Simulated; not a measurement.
```json
{"subject": "GeH2 (model cell, started as rutile): from the cell to its phonons", "lattice_ang": [[4.3162, 0.0, 0.0], [0.0, 4.3162, 0.0], [0.0, 0.0, 3.2501]], "atoms": [["Ge", 1.0, 1.0, 0.0], ["Ge", 0.5, 0.5, 0.5], ["H", 0.3096, 0.3096, 0.0], ["H", 0.6904, 0.6904, 0.0], ["H", 0.8096, 0.1904, 0.5], ["H", 0.1904, 0.8096, 0.5]], "method": "DFT PBEsol, scalar-relativistic, plane waves, PAW", "program": "unnamed code", "settings": "cutoff 420 eV, 8×8×10 k-mesh, 2×2×2 q-mesh, Methfessel-Paxton occupations, smearing width 0.15 eV", "cost": "1 run, 88 s in all on 8 threads of Arm Neoverse V2, shared host (the runs of this entry)", "notes": "The structure was built from a prototype and need not be the compound’s stable phase. The program’s warnings: phonon interpolation lacks quadrupole term and vibrations at or below zero. With no gap, or one that is small against the smearing, the frequencies hang on the k mesh and the smearing, most of all near Kohn anomalies. The starting cell was built on a prototype and not taken from a measurement, so the phase need not exist. The q mesh stands for a supercell only 6.5 Å across, so branches between the solved wavevectors are rough. These are harmonic frequencies at zero temperature: anharmonic shifts, linewidths and thermal expansion are left out.", "results": {"space_group_within_0p01_a": "P4_2/mnm", "volume_per_atom": "10.1 Å³", "electronic_character": "no gap on this mesh", "highest_optical_mode_at_the_zone_centre_no_lo_to_term": "1121 cm⁻¹", "lowest_optical_zone_centre_mode": "-553 cm⁻¹", "lowest_mode_on_the_q_mesh_acoustic_modes_at_gamma_apart": "-829 cm⁻¹", "highest_frequency_on_the_path_or_at_a_solved_wavevector": "1121 cm⁻¹", "imaginary_modes_on_the_2x2x2_q_mesh": "yes"}}
```

[Logs are printed without paths, hosts, clocks, repeated set-up lines and the standing remarks that a program may print on its own settings, such as how far it seeks lower states.]

[Hosts, paths, dates, database ids (printed as entryN), source tags and the programs' standing remarks are cut or masked in the printed files.]
